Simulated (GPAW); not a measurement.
# Ballistic transport through hydroquinonedithiol between two Cu chains, from relaxation to T(E)

Aim: the conductance of hydroquinonedithiol between two Cu chains after relaxation, and whether geometry, basis or functional moves it most.

Calculated with GPAW 26.7.0; GPAW LCAO, PAW setups; relaxation of the junction within the symmetry of its start, lead ends held, in the first sound run; inputs show where later runs differ.

**1. The structure**

The cell holds 26 atoms: 12 Cu, 2 S, 4 H, 6 C and 2 O. Its edges and angles: a = 12.526 Å, b = 9.000 Å, c = 34.309 Å, α = 90.0°, β = 90.0°, γ = 90.0°. Regions: left lead, 6 atoms (6 Cu); channel, 14 atoms (2 S, 4 H, 6 C and 2 O); right lead, 6 atoms (6 Cu). Vacuum lies along a and b. The structure is stacked along c, and the current runs across the ab planes.

**2. Relaxation**

Transmission follows bond lengths closely, so the atoms between the held lead ends are relaxed first, within whatever symmetry the start has.

Contents of run.py:

```python
import json
from ase import Atoms
from ase.constraints import FixAtoms
from ase.optimize import BFGS
from gpaw import GPAW, FermiDirac

device = Atoms(
    ['Cu', 'Cu', 'Cu', 'Cu', 'Cu', 'Cu', 'S', 'H', 'C', 'C', 'H', 'O', 'C', 'C', 'O', 'H', 'C', 'C', 'H', 'S', 'Cu', 'Cu', 'Cu', 'Cu', 'Cu', 'Cu'],
    positions=[
        [6.26304, 4.50000, 1.15000],
        [6.26304, 4.50000, 3.45000],
        [6.26304, 4.50000, 5.75000],
        [6.26304, 4.50000, 8.05000],
        [6.26304, 4.50000, 10.35000],
        [6.26304, 4.50000, 12.65000],
        [4.82111, 5.21731, 14.30602],
        [7.64919, 5.22538, 15.08920],
        [5.63459, 5.21059, 15.89351],
        [7.02740, 5.21654, 15.97982],
        [3.25000, 5.24063, 16.11838],
        [3.51504, 5.22288, 17.05823],
        [4.88446, 5.21663, 17.07752],
        [7.64159, 5.21662, 17.23191],
        [9.01100, 5.22286, 17.25121],
        [9.27605, 5.24064, 18.19105],
        [5.49865, 5.21658, 18.32961],
        [6.89146, 5.21062, 18.41593],
        [4.87686, 5.22545, 19.22023],
        [7.70494, 5.21739, 20.00341],
        [6.26304, 4.50000, 21.65943],
        [6.26304, 4.50000, 23.95943],
        [6.26304, 4.50000, 26.25943],
        [6.26304, 4.50000, 28.55943],
        [6.26304, 4.50000, 30.85943],
        [6.26304, 4.50000, 33.15943]],
    cell=[[12.52608, 0.0, 0.0], [0.0, 9.0, 0.0], [0.0, 0.0, 34.30943]],
    pbc=True)

device.set_constraint(FixAtoms([0, 1, 2, 3, 4, 21, 22, 23, 24, 25]))
device.calc = GPAW(mode='lcao', basis='dzp', xc='PBE', h=0.18,
                   kpts={'size': (1, 1, 3), 'gamma': True},
                   symmetry={'tolerance': 1e-3, 'extra_ids': [1, 1, 1, 1, 1, 0, 0, 0, 0, 0, 0, 0, 0, 0, 0, 0, 0, 0, 0, 0, 0, 1, 1, 1, 1, 1]},
                   occupations=FermiDirac(0.1), maxiter=250,
                   mixer=dict(beta=0.1, nmaxold=8, weight=100.0),
                   convergence=dict(density=0.0001), txt='relax.txt')
path = []
opt = BFGS(device, maxstep=0.15)
opt.attach(lambda: path.append((device.get_potential_energy(), device.positions.tolist(), device.get_forces().tolist())))
relaxed = bool(opt.run(fmax=0.05, steps=50))
json.dump(dict(relaxed=relaxed, path=path, positions=device.positions.tolist(), moments=device.get_magnetic_moments().tolist(),
               forces=device.get_forces(apply_constraint=False).tolist()), open('result.json', 'w'))
```

The run is started by

```console
$ OMP_NUM_THREADS=1 OPENBLAS_NUM_THREADS=1 python run.py
```

What it wrote:

```text
Step          Energy          fmax
BFGS:    0     -101.125164        2.509981
BFGS:    1     -101.307179        1.022168
BFGS:    2     -101.372976        0.743333
BFGS:    3     -101.423201        0.499060
BFGS:    4     -101.451016        0.356822
BFGS:    5     -101.473243        0.434411
BFGS:    6     -101.493187        0.551357
BFGS:    7     -101.523497        0.452511
BFGS:    8     -101.542318        0.346592
BFGS:    9     -101.559520        0.324229
BFGS:   10     -101.569923        0.321912
BFGS:   11     -101.590572        0.401486
BFGS:   12     -101.609550        0.428621
BFGS:   13     -101.630868        0.434165
BFGS:   14     -101.643696        0.320334
BFGS:   15     -101.661344        0.290592
[...]
BFGS:   35     -101.839836        0.059591
BFGS:   36     -101.840340        0.053679
BFGS:   37     -101.840941        0.051688
BFGS:   38     -101.841692        0.089613
BFGS:   39     -101.842577        0.075611
BFGS:   40     -101.842467        0.168914
BFGS:   41     -101.843710        0.060839
BFGS:   42     -101.843883        0.042304
```

Run time: 32 min. Hardware: 1 thread of Arm Neoverse V1, shared host; peak memory 1.8 GiB.

This run has no spin polarisation, although Cu can carry a moment.

Step by step (22 of 43):

```csv
step,energy less that of the first step (eV),largest force (eV/Å)
1,0.0000,2.5100
3,-0.2480,0.7433
5,-0.3268,0.3568
7,-0.3687,0.5514
9,-0.4150,0.3466
11,-0.4406,0.3219
13,-0.4800,0.4286
15,-0.5178,0.3203
17,-0.5520,0.2556
19,-0.5746,0.1738
21,-0.5960,0.3722
23,-0.6396,0.3637
25,-0.6653,0.2391
27,-0.6910,0.2526
29,-0.7248,0.2524
31,-0.7376,0.1809
33,-0.7433,0.1014
35,-0.7473,0.0860
37,-0.7484,0.0537
39,-0.7508,0.0896
41,-0.7497,0.1689
43,-0.7525,0.0423
```

The atoms that moved most (Å):

```
atom      dx      dy      dz  length
 Cu6  -0.655   0.701  -0.162   0.973
Cu21   0.655   0.701   0.162   0.973
 S20   0.179   0.115  -0.124   0.246
  S7  -0.179   0.115   0.124   0.246
  H8   0.000  -0.014  -0.058   0.060
 H19   0.000  -0.014   0.058   0.060
 C14   0.030  -0.022  -0.036   0.052
 C13  -0.030  -0.022   0.036   0.052
```

The relaxation lowered the energy of the cell by 0.753 eV (energies extrapolated to zero smearing; the optimiser's log prints free energies). The largest force left on a free atom is 0.042 eV/Å.

**3. GPAW, dzp**

The script solves lead and junction separately, takes H and S in the orbital basis, and joins semi-infinite leads through their self-energies; the dzp basis is the working standard.

This step: GPAW LCAO, PAW setups; Landauer transmission from Green's functions with principal layers (ASE), zero bias (GPAW 26.7.0).

Contents of run.py:

```python
import json
import numpy as np
from ase import Atoms
from ase.transport.calculators import TransportCalculator
from gpaw import GPAW, FermiDirac
from gpaw.lcao.tools import get_lcao_hamiltonian
from scipy.linalg import eigh

# The junction with lead layers at both ends, along the third cell vector
device = Atoms(
    ['Cu', 'Cu', 'Cu', 'Cu', 'Cu', 'Cu', 'S', 'H', 'C', 'C', 'H', 'O', 'C', 'C', 'O', 'H', 'C', 'C', 'H', 'S', 'Cu', 'Cu', 'Cu', 'Cu', 'Cu', 'Cu'],
    positions=[
        [6.26304, 4.50000, 1.15000],
        [6.26304, 4.50000, 3.45000],
        [6.26304, 4.50000, 5.75000],
        [6.26304, 4.50000, 8.05000],
        [6.26304, 4.50000, 10.35000],
        [5.60846, 5.20133, 12.48792],
        [4.64187, 5.33182, 14.43022],
        [7.64883, 5.21172, 15.03126],
        [5.61916, 5.22590, 15.86692],
        [7.03101, 5.20114, 15.94890],
        [3.26510, 5.19619, 16.10074],
        [3.49766, 5.18138, 17.07918],
        [4.85463, 5.19486, 17.11369],
        [7.67142, 5.19485, 17.19574],
        [9.02838, 5.18136, 17.23026],
        [9.26095, 5.19620, 18.20869],
        [5.49504, 5.20118, 18.36053],
        [6.90689, 5.22593, 18.44252],
        [4.87722, 5.21179, 19.27817],
        [7.88418, 5.33190, 19.87921],
        [6.91762, 5.20133, 21.82151],
        [6.26304, 4.50000, 23.95943],
        [6.26304, 4.50000, 26.25943],
        [6.26304, 4.50000, 28.55943],
        [6.26304, 4.50000, 30.85943],
        [6.26304, 4.50000, 33.15943]],
    cell=[[12.52608, 0.0, 0.0], [0.0, 9.0, 0.0], [0.0, 0.0, 34.30943]],
    pbc=True)

# One principal layer of the lead: the first 3 atoms of the device
lead = Atoms(
    ['Cu', 'Cu', 'Cu'],
    positions=[
        [6.26304, 4.50000, 1.15000],
        [6.26304, 4.50000, 3.45000],
        [6.26304, 4.50000, 5.75000]],
    cell=[[12.52608, 0.0, 0.0], [0.0, 9.0, 0.0], [0.0, 0.0, 6.9]],
    pbc=True)

settings = dict(mode='lcao', basis='dzp', xc='PBE', h=0.18,
                occupations=FermiDirac(0.1), maxiter=250,
                mixer=dict(beta=0.1, nmaxold=8, weight=100.0),
                convergence=dict(density=0.0001))
energies = np.arange(-2, 2 + 1e-9, 0.025)
eta = 0.0001
n1, n2 = 1, 1
# k and -k transmit alike, so half of the mesh across the current serves
mesh = [(i, j) for i in range(n1) for j in range(n2) if (i, j) <= (-i % n1, -j % n2)]
weights = np.array([1 if (i, j) == (-i % n1, -j % n2) else 2 for i, j in mesh]) / (n1 * n2)


def ground_state(atoms, size, txt):
    atoms.calc = GPAW(kpts={'size': size, 'gamma': True}, symmetry={'tolerance': 1e-3}, txt=txt, **settings)
    atoms.get_potential_energy()
    return atoms.calc.get_fermi_level()


def blocks(atoms, fermi, points, nz, cells):
    """H - E_F S and S between cell 0 and the cells above it, at each point across the current."""
    kz = np.arange(nz) / nz
    calc = atoms.calc.fixed_density(kpts=[(*k, z) for k in points for z in kz], symmetry='off', txt=None)
    H, S = get_lcao_hamiltonian(calc)
    H = (H - fermi * S).reshape(len(H), len(points), nz, *S.shape[1:])
    S = S.reshape(H.shape[1:])
    phases = [np.exp(-2j * np.pi * kz * R) / nz for R in cells]
    return [(np.einsum('skzij,z->ksij', H, p), np.einsum('kzij,z->kij', S, p)) for p in phases]


def pair(a, b):
    return np.block([[a, b], [b.T.conj(), a]])


def count_channels(h, s, cells, nk=240):
    """Half the number of times that the lead's bands cross each energy, unfolded to its shortest repeat."""
    b = len(h) // cells
    bands = []
    for k in (np.arange(nk + 1) + 0.5) / nk:
        hk, sk = h[:b, :b].copy(), s[:b, :b].copy()
        for R in range(1, cells):
            phase, block = np.exp(2j * np.pi * k * R), slice(R * b, (R + 1) * b)
            hk += h[:b, block] * phase + (h[:b, block] * phase).T.conj()
            sk += s[:b, block] * phase + (s[:b, block] * phase).T.conj()
        w, u = eigh(sk)
        x = u[:, w > 1e-5] / w[w > 1e-5]**0.5  # drop near-dependent combinations
        bands.append(np.r_[eigh(x.T.conj() @ hk @ x, eigvals_only=True), [1e9] * (w <= 1e-5).sum()])
    below = np.array(bands)[:, :, None] < energies
    return (below[1:] != below[:-1]).sum((0, 1)) / 2


fermi_lead = ground_state(lead, (1, 1, 16), 'lead.txt')
fermi_device = ground_state(device, (1, 1, 3), 'device.txt')
T, channels, eigen, tail, misfit, shifts = [], [], [], 0.0, 0.0, []
for first in range(0, len(mesh), 164):
    points = [(i / n1, j / n2) for i, j in mesh[first:first + 164]]
    (H0k, S0k), (H1k, S1k), (H2k, _) = blocks(lead, fermi_lead, points, 5, range(3))
    [(Hk, Sk)] = blocks(device, fermi_device, points, 2, [0])
    tail = max(tail, abs(H2k).max())
    for H0, S0, H1, S1, H, S in zip(H0k, S0k, H1k, S1k, Hk, Sk):
        n = len(S0)
        # Shift the lead onto the potential of the device's first layer
        shift = ((H[:, 0, 0] - H0[:, 0, 0]) / S0[0, 0]).real.mean()
        shifts.append(shift)
        misfit = max(misfit, abs(H[:, :n, :n] - H0 - shift * S0).max())
        Tk, Ck, Ek = [], [], []
        for s in range(len(H)):
            t = s % len(H0)  # a lead without moments serves both spins
            h1, s1 = pair(H0[t] + shift * S0, H1[t] + shift * S1), pair(S0, S1)
            leads = dict(h1=h1, s1=s1, energies=energies, eta=eta, eta1=eta, eta2=eta)
            calc = TransportCalculator(h=H[s], s=S, eigenchannels=3, **leads)
            Tk.append(calc.get_transmission())
            Ek.append(np.sort(calc.eigenchannels_ne, axis=0)[::-1])
            Ck.append(count_channels(h1, s1, 6))
        T.append(Tk)
        channels.append(Ck)
        eigen.append(Ek)
T, channels = np.array(T), np.array(channels)
mean, open_channels = np.einsum('kse,k->se', T, weights), np.einsum('kse,k->se', channels, weights)

print(f'basis functions: device {len(S)}, principal layer {n}')
print(f'Fermi level: lead {fermi_lead:.4f} eV, device {fermi_device:.4f} eV; lead shifted by {np.mean(shifts):.4f} eV')
print(f'largest coupling past the next layer {tail:.2e} eV, largest misfit of the first layer {misfit:.3f} eV')
print('  E-E_F (eV)   ' + 'T (one spin)  channels')
for e, t, c in zip(energies, mean.T, open_channels.T):
    print(f'{e:10.3f}  ', *[f'{x:11.4e}' for x in t], *[f'{x:9.4f}' for x in c])

kT = 8.617333e-5 * 300
fine = np.linspace(energies[0], energies[-1], 4001)
both = np.exp(np.interp(fine, energies, np.log(np.maximum(mean.sum(0) * 2 / len(mean), 1e-30))))
fermi = lambda mu: 1 / (1 + np.exp(np.clip((fine - mu) / kT, -200, 200)))
slope = fermi(0) * (1 - fermi(0)) / kT
G = np.trapezoid(both * slope, fine) / 2
seebeck = -np.trapezoid(both * slope * fine, fine) / (2 * G * 300) * 1e6
print(f'conductance at 300 K: {G:.5g} G0 a cell; thermopower {seebeck:.4g} uV/K')
bias = [0.1, 0.2, 0.5, 1.0, 1.5, 2.0]
current = [38.74 * np.trapezoid(both * (fermi(V / 2) - fermi(-V / 2)), fine) for V in bias]
for V, I in zip(bias, current):
    print(f'current from the zero-bias T(E) at {V} V: {I:.5g} uA')
zero = abs(energies).argmin()
json.dump(dict(energies=energies.tolist(), T=mean.tolist(), channels=open_channels.tolist(), G=G, seebeck=seebeck,
               bias=bias, current=current, tail=tail, misfit=misfit, shift=np.mean(shifts), n_device=len(S), n_lead=n,
               fermi=[fermi_lead, fermi_device], energy=device.get_potential_energy(),
               moments=device.get_magnetic_moments().tolist(), mesh=mesh, weights=weights.tolist(),
               T_k=T[:, :, zero].tolist(), eigen=np.array(eigen[0]).tolist()), open('result.json', 'w'))
```

What it wrote:

```text
basis functions: device 330, principal layer 45
Fermi level: lead -3.9040 eV, device -3.7103 eV; lead shifted by -0.0118 eV
largest coupling past the next layer 4.59e-05 eV, largest misfit of the first layer 0.040 eV
  E-E_F (eV)   T (one spin)  channels
    -2.000    1.4515e-01    1.0000
    -1.975    1.7002e-01    1.0000
    -1.950    2.1347e-01    1.0000
    -1.925    2.9073e-01    1.0000
    -1.900    4.3442e-01    1.0000
    -1.875    6.9616e-01    1.0000
    -1.850    9.8144e-01    1.0000
    -1.825    7.9963e-01    1.0000
    -1.800    4.1477e-01    1.0000
    -1.775    1.9781e-01    1.0000
    -1.750    8.7235e-02    1.0000
    -1.725    1.2341e-01    3.0000
    -1.700    2.6080e-01    3.0000
    -1.675    2.9559e-01    3.0000
    -1.650    2.5478e-01    3.0000
    -1.625    2.2833e-01    3.0000
[...]
1.825    9.2941e-04    1.0000
     1.850    9.4958e-04    1.0000
     1.875    9.6979e-04    1.0000
     1.900    9.9002e-04    1.0000
     1.925    1.0103e-03    1.0000
     1.950    1.0306e-03    1.0000
     1.975    1.0509e-03    1.0000
     2.000    1.0712e-03    1.0000
conductance at 300 K: 0.31146 G0 a cell; thermopower -66.81 uV/K
current from the zero-bias T(E) at 0.1 V: 2.2632 uA
current from the zero-bias T(E) at 0.2 V: 3.6737 uA
current from the zero-bias T(E) at 0.5 V: 4.7879 uA
current from the zero-bias T(E) at 1.0 V: 6.1278 uA
current from the zero-bias T(E) at 1.5 V: 9.6602 uA
current from the zero-bias T(E) at 2.0 V: 12.271 uA
```

Elapsed: 2 min, on 1 thread; peak memory 1.9 GiB.

This step gave:

```yaml
conductance: 0.3115 G₀
largest_coupling_past_the_next_principal_layer: 4.59e-5 eV
largest_misfit_of_the_first_principal_layer: 0.03986 eV
shift_that_aligns_the_lead: -0.01183 eV
basis_functions_of_the_junction: 330
basis_functions_of_a_principal_layer: 45
transmission_at_the_fermi_level_one_spin: 0.2650
open_channels_of_the_lead_at_the_fermi_level_one_spin: 1
```

One spin. Table of transmission, zone mean by energy, zero at the Fermi level:

```csv
energy (eV),"transmission, zone mean"
-2.000,0.145
-1.900,0.434
-1.850,0.981
-1.800,0.415
-1.700,0.261
-1.600,0.216
-1.500,0.238
-1.400,0.314
-1.300,0.424
-1.275,0.441
-1.200,0.0434
-1.100,0.996
-1.075,0.999
-1.000,0.287
-0.900,0.0624
-0.800,0.127
-0.700,0.163
-0.600,0.321
-0.500,0.0636
-0.400,0.0641
-0.300,0.0682
-0.200,0.0445
-0.100,0.0356
0.000,0.265
0.025,0.758
0.100,0.0746
0.200,0.00726
0.300,0.00145
0.400,2.9e-4
0.500,2.9e-5
0.600,4.4e-6
0.700,5.3e-5
0.800,1.3e-4
0.900,2.0e-4
1.000,2.8e-4
1.100,3.6e-4
1.200,4.4e-4
1.300,5.1e-4
1.400,5.9e-4
1.500,6.7e-4
1.600,7.5e-4
1.700,8.3e-4
1.800,9.1e-4
1.900,9.9e-4
2.000,0.00107
```

Crossings of the lead's bands, unfolded to its shortest repeat. Open channels, zone mean against energy, zero at the Fermi level:

energy (eV), open channels, zone mean and a bar from the least value:
```
   -2.000       1.00 
   -1.900       1.00 
   -1.800       1.00 
   -1.700       3.00 ############
   -1.600       3.00 ############
   -1.500       3.00 ############
   -1.400       3.00 ############
   -1.300       3.00 ############
   -1.200       4.00 ##################
   -1.100       4.00 ##################
   -1.000       4.00 ##################
   -0.900       4.00 ##################
   -0.800       6.00 ##############################
   -0.700       6.00 ##############################
   -0.600       6.00 ##############################
   -0.500       4.00 ##################
   -0.400       4.00 ##################
   -0.300       4.00 ##################
   -0.200       3.00 ############
   -0.100       1.00 
    0.000       1.00 
    0.100       1.00 
    0.200       1.00 
    0.300       1.00 
    0.400       1.00 
    0.500       1.00 
    0.600       1.00 
    0.700       1.00 
    0.800       1.00 
    0.900       1.00 
    1.000       1.00 
    1.100       1.00 
    1.200       1.00 
    1.300       1.00 
    1.400       1.00 
    1.500       1.00 
    1.600       1.00 
    1.700       1.00 
    1.800       1.00 
    1.900       1.00 
    2.000       1.00
```

Not self-consistent under bias; the bias window is split evenly. Current through one cell, from the zero-bias transmission against bias:

| bias (V) | current through one cell, from the zero-bias transmission (μA) |
| --- | --- |
| 0.100 | 2.26 |
| 0.200 | 3.67 |
| 0.500 | 4.79 |
| 1.000 | 6.13 |
| 1.500 | 9.66 |
| 2.000 | 12.3 |

Table of transmission of the three most open eigenchannels by energy, zero at the Fermi level:

```csv
energy (eV),channel 1,channel 2,channel 3
-2.000,0.145,0,0
-1.900,0.434,0,0
-1.800,0.415,0,0
-1.700,0.143,0.117,0.00125
-1.600,0.186,0.0251,0.00479
-1.500,0.225,0.00728,0.00649
-1.400,0.303,0.00681,0.00423
-1.300,0.415,0.00513,0.00370
-1.200,0.0374,0.00432,0.00159
-1.100,0.991,0.00284,0.00164
-1.000,0.284,0.00122,0.00106
-0.900,0.0608,7.0e-4,5.9e-4
-0.800,0.125,5.9e-4,5.4e-4
-0.700,0.162,5.3e-4,2.5e-4
-0.600,0.320,5.6e-4,4.1e-4
-0.500,0.0632,2.2e-4,1.9e-4
-0.400,0.0637,2.1e-4,1.2e-4
-0.300,0.0680,1.9e-4,5.8e-5
-0.200,0.0444,1.3e-4,1.8e-6
-0.100,0.0356,0,0
0.000,0.265,0,0
0.100,0.0746,0,0
0.200,0.00726,0,0
0.300,0.00145,0,0
0.400,2.9e-4,0,0
0.500,2.9e-5,0,0
0.600,4.4e-6,0,0
0.700,5.3e-5,0,0
0.800,1.3e-4,0,0
0.900,2.0e-4,0,0
1.000,2.8e-4,0,0
1.100,3.6e-4,0,0
1.200,4.4e-4,0,0
1.300,5.1e-4,0,0
1.400,5.9e-4,0,0
1.500,6.7e-4,0,0
1.600,7.5e-4,0,0
1.700,8.3e-4,0,0
1.800,9.1e-4,0,0
1.900,9.9e-4,0,0
2.000,0.00107,0,0
```

Couplings past the next layer reach 4.6e-5 eV, small enough to drop; the matrix elements of the cell's first layer differ from the bulk lead's by up to 0.040 eV. That layer keeps its own values in the calculation, and only beyond it is the lead taken as perfect. The Fermi levels of lead and junction count from different zeros of potential, one for each periodic cell; with both set to zero, the small remaining shift is what aligns them. By hand: G = 0.3115 × 77.48 μS = 24.1 μS, a resistance of 41.4 kΩ; at 0.1 V a linear junction would pass 2.41 μA, and the integral over the bias window gives 2.26 μA.

[end of part 1 of 3]

[Logs are printed without paths, hosts, clocks, repeated set-up lines and the standing remarks that a program may print on its own settings, such as how far it seeks lower states.]

[Hosts, paths, dates, database ids (printed as entryN), source tags and the programs' standing remarks are cut or masked in the printed files.]
